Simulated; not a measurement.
```
! title: SbI3 monolayer in a perpendicular field
! method: plane-wave DFT, PBEsol-D3(BJ), built-in PAW (and 2 further levels or steps)
! program: unnamed code
! settings of one run: cutoff 420 eV, 12×12×1 k-mesh, smearing width 0.05 eV, 1 layers, stack SbI3 monolayer, PAW set soft 2
! cost: 10 runs, 39 min in all on 4 threads of Arm Neoverse V2, shared host (the runs of this entry)
! notes: The program’s warnings: xc potential rough in thin density. Semilocal functionals give gaps that are too small, and excitons are not included. The field series itself is without spin-orbit coupling.
! gap without field: 2.14 eV
! ionisation energy, upper face: 5.95 eV
! electron affinity, upper face: 3.81 eV
! equivalent conductor thickness, atoms held: 5.75 Å
CELL_PARAMETERS angstrom
7.22701 0.00000 0.00000
-3.61350 6.25877 0.00000
0.00000 0.00000 21.55241
ATOMIC_POSITIONS crystal
I 0.66791 0.00000 0.41759
I 0.00000 0.66791 0.41759
I 0.33209 0.33209 0.41759
Sb 0.33333 0.66667 0.50000
Sb 0.66667 0.33333 0.50000
I 0.33209 0.00000 0.58241
I 0.00000 0.33209 0.58241
I 0.66791 0.66791 0.58241
```

[Logs are printed without paths, hosts, clocks, repeated set-up lines and the standing remarks that a program may print on its own settings, such as how far it seeks lower states.]

[Hosts, paths, dates, database ids (printed as entryN), source tags and the programs' standing remarks are cut or masked in the printed files.]

[Maps of the electrostatic potential energy from the program leave out the sawtooth potential of an applied field or a dipole correction, so their vacuum need not be flat; planar profiles and work functions include it.]
